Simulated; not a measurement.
**TiSe2 (1T sheet): how robust is the cRPA U?**

Wanted: the sensitivity and cost of U and J for TiSe2 (1T sheet).

Main program and level: unnamed code; constrained RPA on PBE, plane waves, PAW.

## (1) Set-up

The cell holds 3 atoms: 1 Ti and 2 Se. Cell: a = 3.541 Å, b = 3.541 Å, c = 29.711 Å, α = 90.0°, β = 90.0°, γ = 120.0°. Vacuum lies along c.

The structure was relaxed with PBE. The structure was generated from a model, not taken from a measurement. The runs that relaxed it are not among those shown. The program's search for lower electronic states was switched off, so nothing shows that the state found is the lowest. The default PAW set here is soft_2. Its files were made with PBE. The Coulomb interaction is cut off across the vacuum.

## (2) Base: Ti t2g + anion p, bands v6 to c3, 6×6×1 mesh, medium accuracy

Constrained RPA screens the interaction with every transition except those inside the target bands, which a later many-body model would treat itself.

The input, input.yaml:

```yaml
crystal:
  lattice:
    - [0.0, 2.50360319, 2.50360319]
    - [2.50360319, -2.50360319, 0.0]
    - [17.15388013, 17.15388013, -17.15388013]
  atoms:
    - { symbol: Ti, position: [0.0, 0.0, 0.318997104] }
    - { symbol: Se, position: [0.3333333333, 0.6666666667, 0.3710382025] }
    - { symbol: Se, position: [0.6666666667, 0.3333333333, 0.2669560056] }
  periodic: [true, true, false]
kpoints:
  mp_grid: { grid: [12, 12, 1] }
hamiltonian:
  xc: pbe
scf:
  occupations: { method: gaussian, width: 0.08 }
  n_extra_bands: 19
  max_iter: 150
  lower_state_search: "off"
output:
  crpa:
    kmesh: [6, 6, 1]
    target_bands: [v6, c3]
    projections:
      - { species: Ti, l: d, shell: 3, orbitals: [dxz, dyz, dxy] }
      - { species: Se, l: p, shell: 4 }
  local_orbitals:
    kmesh: [12, 12, 1]
    orbitals:
      - { species: Ti, l: d, shell: 3, orbitals: [dxz, dyz, dxy] }
      - { species: Se, l: p, shell: 4 }
    window: { bands: [v6, c3] }
    seedname: lo
```

On the command line:

```sh
dft run input.yaml --threads 4 --pin off --max-ram 14745MiB --backend cpu --events-out ev --progress --plain --runs-dir out
```

Numbers of over 12 decimals in the logs are rounded to 6 here.

What it wrote:

```text
scf.n_extra_bands = 19 over 22 filled bands (N_el = 44.0): the run solves 41 bands
Engine: dft, aarch64-unknown-linux-gnu
Pseudopotentials: kind: paw
Pseudopotential: Ti, paw, valence charge 12, recommended cutoff 420 eV (normal), Ti.paw
Pseudopotential: Se, paw, valence charge 16, recommended cutoff 420 eV (normal), Se.paw
Functional definition: PBE
  parameter kappa = 0.804
  parameter beta = 0.066725
  exchange = pbe_x(kappa = kappa, mu = beta*pi^2/3)
  correlation = pbe_c(beta = beta)
Crystal: 3 atoms, lattice volume = 322.563 Å³
Basis set: ecut = 420 eV, 6261 PW (Γ)
Bands: 41, of which v1, the nominal top of the filled ones, is band 22 counted from 1 (21 counted from 0)
Symmetry: 12 space group operations
Space group: P-3m1 (ITA 164), of the structure as read, at distance tolerance 6.9e-5 Å
k-points: 19 of 144
Non-local potential: Ti, projectors of the file, l = 0: 3, l = 1: 2, l = 2: 3, l = 3: 1
Non-local potential: Se, projectors of the file, l = 0: 2, l = 1: 2, l = 2: 3, l = 3: 1
PAW form: soft (Blöchl's): semilocal exchange-correlation on the pseudo side does not see the compensation charge
PAW one-centre angular grid: Ti, 590 points (default); XC on 64 Gauss nodes
PAW one-centre angular grid: Se, 590 points (default); XC on 64 Gauss nodes
Initial density: superposition of atomic densities (neutral atoms: chi_scale 0, normalization atom), corrected by the library's trained network
Initial wavefunctions: pseudopotential atomic-orbital guess
Functional: x = pbe(κ = 0.804, μ = 0.219515), c = pbe(β = 0.066725)
SCF iter   1: F=—  HF=-13441.192898 eV  |F-HF|=—  |Δ(HF+E_count)|=         —  Δρ=1.06e-3  dr2=6.17e-3  ethr=1.77e-3  ⟨swp⟩=9.5  Hψ=4790  notcnv=0  defer=149
preconditioner: auto → LDOS  [metal: Δε(μ)=0.057 eV  Ē_g=12.041 eV  σ=0.080 eV  W_gap=0.34  n_scr=18 (ndim 8)  ℏωp=8.3 eV  f_vac=0.771  D(μ)=1.12/eV (n_scr^D=6)  β→1.0]
SCF iter   2: F=—  HF=-13441.190429 eV  |F-HF|=—  |Δ(HF+E_count)|=   2.47e-3  Δρ=1.07e-3  dr2=9.20e-3  ethr=1.40e-5  ⟨swp⟩=3.8  Hψ=1621  notcnv=0  defer=265
SCF iter   3: F=—  HF=-13441.189673 eV  |F-HF|=—  |Δ(HF+E_count)|=   7.56e-4  Δρ=2.40e-4  dr2=5.66e-4  ethr=1.40e-5  ⟨swp⟩=2.1  Hψ=652  notcnv=0  defer=265
SCF iter   4: F=—  HF=-13441.189629 eV  |F-HF|=—  |Δ(HF+E_count)|=   4.38e-5  Δρ=8.00e-5  dr2=2.72e-5  ethr=1.29e-6  ⟨swp⟩=3.0  Hψ=761  notcnv=0  defer=265
SCF iter   5: F=—  HF=-13441.189620 eV  |F-HF|=—  |Δ(HF+E_count)|=   8.98e-6  Δρ=1.50e-5  dr2=1.11e-6  ethr=6.18e-8  ⟨swp⟩=3.2  Hψ=820  notcnv=0  defer=265
SCF iter   6: F=-13441.189621 eV  HF=-13441.189621 eV  |F-HF|=2.48e-7  |Δ(HF+E_count)|=   1.06e-6  Δρ=4.81e-6  dr2=6.14e-8  ethr=2.27e-10  ⟨swp⟩=16.9  Hψ=6233  notcnv=0
SCF 1 converged in 6 iterations: F = -13441.189621 eV  dr2 = 6.14e-8
[...]
cRPA screening: q 26/36 (q-point 12)
cRPA screening: q 28/36 (q-point 15)
cRPA screening: q 30/36 (q-point 16)
cRPA screening: q 34/36 (q-point 17)
cRPA screening: q 36/36 (q-point 22)
SCF converged after 6 iterations
Free energy (F): -13441.189621 eV
Harris-Foulkes:  -13441.189621 eV  (|F-HF|=2.48e-7)
Internal energy: -13441.185775 eV  (E = F + TS)
E sigma→0 (E₀):  -13441.187698 eV
Entropy (-TS):   -0.003846 eV (-1.282 meV/atom)
Fermi energy:    -5.352666 eV
--- Per-component energies (eV) ---
  E_band       = -1578.247613
  E_kinetic    = 508.417477
  E_local      = -99465.962652  (includes V_loc(G=0)·N_el)
  E_nonlocal   = -1185.280064
  E_hartree    = 49307.100426
  E_xc         = -306.471783
  E_vxc        = -319.003687  (∫ρ·V_xc dr)
  E_paw        = -4868.793138  (= ΣΔE_a)
  E_vpaw       = 269.378950  (= ΣTr[D̂ρ^β])
  E_aug_tail   = -0.001093  (compensation charges beyond the density's cutoff)
  E_ewald      = 42569.805051
  E_smearing   = -0.003846  (= −TS)
  E_closure    = -0.000000  (closes the sum)
  Σ components = -13441.189621   (vs F -13441.189621, Δ=0.00e0)
--- Band table (eV; the first three rows and the last of 19) ---
  k-point 0: bands = [... 18 lower, -7.5194, -6.7256, -4.8816, -4.8816, -4.8663, -4.8663, -4.5151, -1.8541, ... 15 higher]
  k-point 1: bands = [... 18 lower, -7.4995, -6.4836, -5.7283, -5.4012, -4.7454, -4.3861, -4.2319, -2.2374, ... 15 higher]
  k-point 2: bands = [... 18 lower, -7.4585, -6.9048, -6.2487, -5.8728, -4.8546, -4.0427, -3.9718, -2.7534, ... 15 higher]
  k-point 18: bands = [... 18 lower, -9.2391, -7.9778, -7.5832, -7.5832, -4.2207, -3.9039, -3.9039, -2.4447, ... 15 higher]
  the weakly bound empty levels are not read free of the cell's end (no_gap_told)
--- cRPA (band scheme, projected local orbitals): target bands 17..25 (1-based), 9 Wannier function(s), 6×6×1 mesh, 50 bands' worth read of 55 solved, ecut_chi 136.0 eV, v(q+G=0) probe_charge, pair densities all_electron ---
  χ-basis size per q: N_G = 1146..1178
  window electrons = 12.0000, filled by tetrahedron_uncorrected; constrained ε̄⁻¹(q = 0, 0) head = 0.673844; min gauge Gram eig = 0.4145
  Kanamori averages over each shell's own Wannier functions (sites counted from 0, functions from 1):
  Each shell's averages of U are screened by what lies outside the whole window alone: parameters of one model of all the shells.
    Site 0, 3D, 3 of 5 d orbitals (Wannier functions 1, 2, 3; wannier90's mr 2, 3, 5):
      screened: U = 4.9569 eV, U' = 4.0293 eV, J = 0.4579 eV
      screened, to within: U = 1.3e-2 eV, U' = 1.3e-2 eV, J = 8.4e-4 eV
      bare: V = 15.9985 eV, V' = 14.8211 eV, J = 0.5785 eV
    Site 1, 4P, 3 of 3 p orbitals (Wannier functions 4, 5, 6; wannier90's mr 1, 2, 3):
      screened: U = 4.3958 eV, U' = 3.5153 eV, J = 0.3297 eV
      screened, to within: U = 1.1e-2 eV, U' = 1.1e-2 eV, J = 9.9e-4 eV
      bare: V = 10.7223 eV, V' = 9.2071 eV, J = 0.5226 eV
    Site 2, 4P, 3 of 3 p orbitals (Wannier functions 7, 8, 9; wannier90's mr 1, 2, 3):
      screened: U = 4.3958 eV, U' = 3.5153 eV, J = 0.3297 eV
      screened, to within: U = 1.1e-2 eV, U' = 1.1e-2 eV, J = 9.9e-4 eV
      bare: V = 10.7223 eV, V' = 9.2071 eV, J = 0.5226 eV
  Hermiticity witness max|P − P†| over intra, direct and exchange elements: 1.07e-14 eV (screened), 8.41e-17 eV (bare)
  Reality witness max|Im| over intra, direct and exchange elements: 4.66e-12 eV (screened), 1.13e-11 eV (bare)
```

Elapsed: 8.9 min, on 4 threads of Arm Neoverse V1, shared host; peak memory 2 GiB.

This step gave:

```
U                                                 : 4.957 eV
U prime (inter-orbital)                           : 4.029 eV
J                                                 : 0.4579 eV
bare V                                            : 16.00 eV
bare J                                            : 0.5785 eV
stated bound on U                                 : 0.01229 eV
U over bare V                                     : 0.3098
electrons in the window                           : 12.00
head of the constrained inverse dielectric matrix : 0.6738
least eigenvalue of the projection's overlap      : 0.4145
target functions                                  : 9
bands in the sums                                 : 50
r.m.s. miss of the model bands                    : 7.49e-4 eV
width of the target bands                         : 6.716 eV
weight of the projected orbitals in the window    : 0.9563
```

On the Ti t2g shell, screening brings the on-site interaction from 16.0 eV down to U = 4.96 eV.

## (3) Changed: 3×3×1 mesh

Changes to input.yaml since step 2:

```diff
@@ -21,3 +21,3 @@
   crpa:
-    kmesh: [6, 6, 1]
+    kmesh: [3, 3, 1]
     target_bands: [v6, c3]
@@ -26,8 +26 @@
       - { species: Se, l: p, shell: 4 }
-  local_orbitals:
-    kmesh: [12, 12, 1]
-    orbitals:
-      - { species: Ti, l: d, shell: 3, orbitals: [dxz, dyz, dxy] }
-      - { species: Se, l: p, shell: 4 }
-    window: { bands: [v6, c3] }
-    seedname: lo
```

What it wrote:

```text
[...]
Crystal: 3 atoms, lattice volume = 322.563 Å³
Basis set: ecut = 420 eV, 6261 PW (Γ)
Bands: 41, of which v1, the nominal top of the filled ones, is band 22 counted from 1 (21 counted from 0)
Symmetry: 12 space group operations
[...]
k-points: 19 of 144
[...]
SCF iter   1: F=—  HF=-13441.192898 eV  |F-HF|=—  |Δ(HF+E_count)|=         —  Δρ=1.06e-3  dr2=6.17e-3  ethr=1.77e-3  ⟨swp⟩=9.5  Hψ=4790  notcnv=0  defer=149
[...]
SCF iter   6: F=-13441.189621 eV  HF=-13441.189621 eV  |F-HF|=2.48e-7  |Δ(HF+E_count)|=   1.06e-6  Δρ=4.81e-6  dr2=6.14e-8  ethr=2.27e-10  ⟨swp⟩=16.9  Hψ=6233  notcnv=0
SCF 1 converged in 6 iterations: F = -13441.189621 eV  dr2 = 6.14e-8
[...]
NSCF: frozen V_eff on 3 k-points
[...]
cRPA screening: q 1/9
cRPA screening: q 2/9
cRPA screening: q 6/9 (q-point 5)
cRPA screening: q 8/9 (q-point 6)
SCF converged after 6 iterations
[...]
k-point 18: bands = [... 18 lower, -9.2391, -7.9778, -7.5832, -7.5832, -4.2207, -3.9039, -3.9039, -2.4447, ... 15 higher]
  the weakly bound empty levels are not read free of the cell's end (no_gap_told)
[...]
χ-basis size per q: N_G = 1146..1167
[...]
Site 0, 3D, 3 of 5 d orbitals (Wannier functions 1, 2, 3; wannier90's mr 2, 3, 5):
      screened: U = 5.0948 eV, U' = 4.1661 eV, J = 0.4584 eV
      screened, to within: U = 1.3e-2 eV, U' = 1.3e-2 eV, J = 9.3e-4 eV
      bare: V = 16.0815 eV, V' = 14.9023 eV, J = 0.5797 eV
    Site 1, 4P, 3 of 3 p orbitals (Wannier functions 4, 5, 6; wannier90's mr 1, 2, 3):
      screened: U = 4.5417 eV, U' = 3.6668 eV, J = 0.3280 eV
      screened, to within: U = 1.1e-2 eV, U' = 1.1e-2 eV, J = 1.1e-3 eV
      bare: V = 10.7993 eV, V' = 9.2900 eV, J = 0.5193 eV
    Site 2, 4P, 3 of 3 p orbitals (Wannier functions 7, 8, 9; wannier90's mr 1, 2, 3):
      screened: U = 4.5417 eV, U' = 3.6668 eV, J = 0.3280 eV
      screened, to within: U = 1.1e-2 eV, U' = 1.1e-2 eV, J = 1.1e-3 eV
      bare: V = 10.7993 eV, V' = 9.2900 eV, J = 0.5193 eV
[...]
[key lines of the parts left out:]
Free energy (F): -13441.189621 eV
Fermi energy:    -5.352666 eV
```

Wall time 84 s (4 threads); peak memory 1.9 GiB.

Numbers from this step:

| Quantity | Value |
| --- | --- |
| U | 5.095 eV |
| U prime (inter-orbital) | 4.166 eV |
| J | 0.4584 eV |
| bare V | 16.08 eV |
| bare J | 0.5797 eV |
| stated bound on U | 0.01263 eV |
| U over bare V | 0.3168 |
| electrons in the window | 12.00 |
| head of the constrained inverse dielectric matrix | 0.6783 |
| least eigenvalue of the projection's overlap | 0.4145 |
| target functions | 9 |
| bands in the sums | 50 |
| width of the target bands | 6.716 eV |
| weight of the projected orbitals in the window | 0.9563 |

On the Ti t2g shell, screening brings the on-site interaction from 16.1 eV down to U = 5.09 eV.

## (4) Changed: accuracy low

Changes to input.yaml since step 3:

```diff
@@ -21,3 +21,3 @@
   crpa:
-    kmesh: [3, 3, 1]
+    kmesh: [6, 6, 1]
     target_bands: [v6, c3]
@@ -26 +26,2 @@
       - { species: Se, l: p, shell: 4 }
+    accuracy: low
```

What it wrote:

```text
[...]
Crystal: 3 atoms, lattice volume = 322.563 Å³
Basis set: ecut = 420 eV, 6261 PW (Γ)
Bands: 41, of which v1, the nominal top of the filled ones, is band 22 counted from 1 (21 counted from 0)
Symmetry: 12 space group operations
[...]
k-points: 19 of 144
[...]
screened: U = 4.3945 eV, U' = 3.5149 eV, J = 0.3294 eV
      screened, to within: U = 9.4e-2 eV, U' = 9.4e-2 eV, J = 6.5e-3 eV
      bare: V = 10.7223 eV, V' = 9.2071 eV, J = 0.5226 eV
    Site 2, 4P, 3 of 3 p orbitals (Wannier functions 7, 8, 9; wannier90's mr 1, 2, 3):
      screened: U = 4.3945 eV, U' = 3.5149 eV, J = 0.3294 eV
      screened, to within: U = 9.4e-2 eV, U' = 9.4e-2 eV, J = 6.5e-3 eV
      bare: V = 10.7223 eV, V' = 9.2071 eV, J = 0.5226 eV
[...]
[key lines of the parts left out:]
SCF converged after 6 iterations
Free energy (F): -13441.189621 eV
Fermi energy:    -5.352666 eV
```

Run time: 7.7 min. Hardware: 4 threads; peak memory 2 GiB.

Numbers from this step:

| Property | Result |
| --- | --- |
| U | 4.955 eV |
| U prime (inter-orbital) | 4.028 eV |
| J | 0.4576 eV |
| bare V | 16.00 eV |
| bare J | 0.5785 eV |
| stated bound on U | 0.1004 eV |
| U over bare V | 0.3097 |
| electrons in the window | 12.00 |
| head of the constrained inverse dielectric matrix | 0.6739 |
| least eigenvalue of the projection's overlap | 0.4145 |
| target functions | 9 |
| bands in the sums | 50 |
| width of the target bands | 6.716 eV |
| weight of the projected orbitals in the window | 0.9563 |

On the Ti t2g shell, screening brings the on-site interaction from 16.0 eV down to U = 4.95 eV.

## (5) Changed: sums over states on smooth products

Changes to input.yaml since step 4:

```diff
@@ -26,2 +26,5 @@
       - { species: Se, l: p, shell: 4 }
-    accuracy: low
+    accuracy: sum_over_states
+    pair_densities: pseudo
+    n_empty_bands: 44
+    ecut_chi: 136
```

What it wrote:

```text
[...]
Crystal: 3 atoms, lattice volume = 322.563 Å³
Basis set: ecut = 420 eV, 6261 PW (Γ)
Bands: 41, of which v1, the nominal top of the filled ones, is band 22 counted from 1 (21 counted from 0)
Symmetry: 12 space group operations
[...]
k-points: 19 of 144
[...]
screened: U = 5.0363 eV, U' = 3.9598 eV, J = 0.5369 eV
      bare: V = 15.9985 eV, V' = 14.8211 eV, J = 0.5785 eV
    Site 1, 4P, 3 of 3 p orbitals (Wannier functions 4, 5, 6; wannier90's mr 1, 2, 3):
      screened: U = 4.6025 eV, U' = 3.5349 eV, J = 0.3988 eV
      bare: V = 10.7223 eV, V' = 9.2071 eV, J = 0.5226 eV
    Site 2, 4P, 3 of 3 p orbitals (Wannier functions 7, 8, 9; wannier90's mr 1, 2, 3):
      screened: U = 4.6025 eV, U' = 3.5349 eV, J = 0.3988 eV
      bare: V = 10.7223 eV, V' = 9.2071 eV, J = 0.5226 eV
[...]
[key lines of the parts left out:]
SCF converged after 6 iterations
Free energy (F): -13441.189621 eV
Fermi energy:    -5.352666 eV
```

Run time: 39 s. Hardware: 4 threads; peak memory 0.94 GiB; 2.5 min of CPU time.

This variant gives U = 5.04 eV against 4.96 eV. It is a finite sum over empty states with no bound on its error and stays out of the table below.

(Part 1 of 2 ends here.)

[Paths, hosts, dates, memory and timing lines, banners, echoed tables and standing remarks are left out of the program output.]

[Logs are printed without paths, hosts, clocks, repeated set-up lines and the standing remarks that a program may print on its own settings, such as how far it seeks lower states.]

[Runs of the session that timed out or met a known fault of the program may be left out.]

[Hosts, paths, dates, database ids (printed as entryN), source tags and the programs' standing remarks are cut or masked in the printed files.]
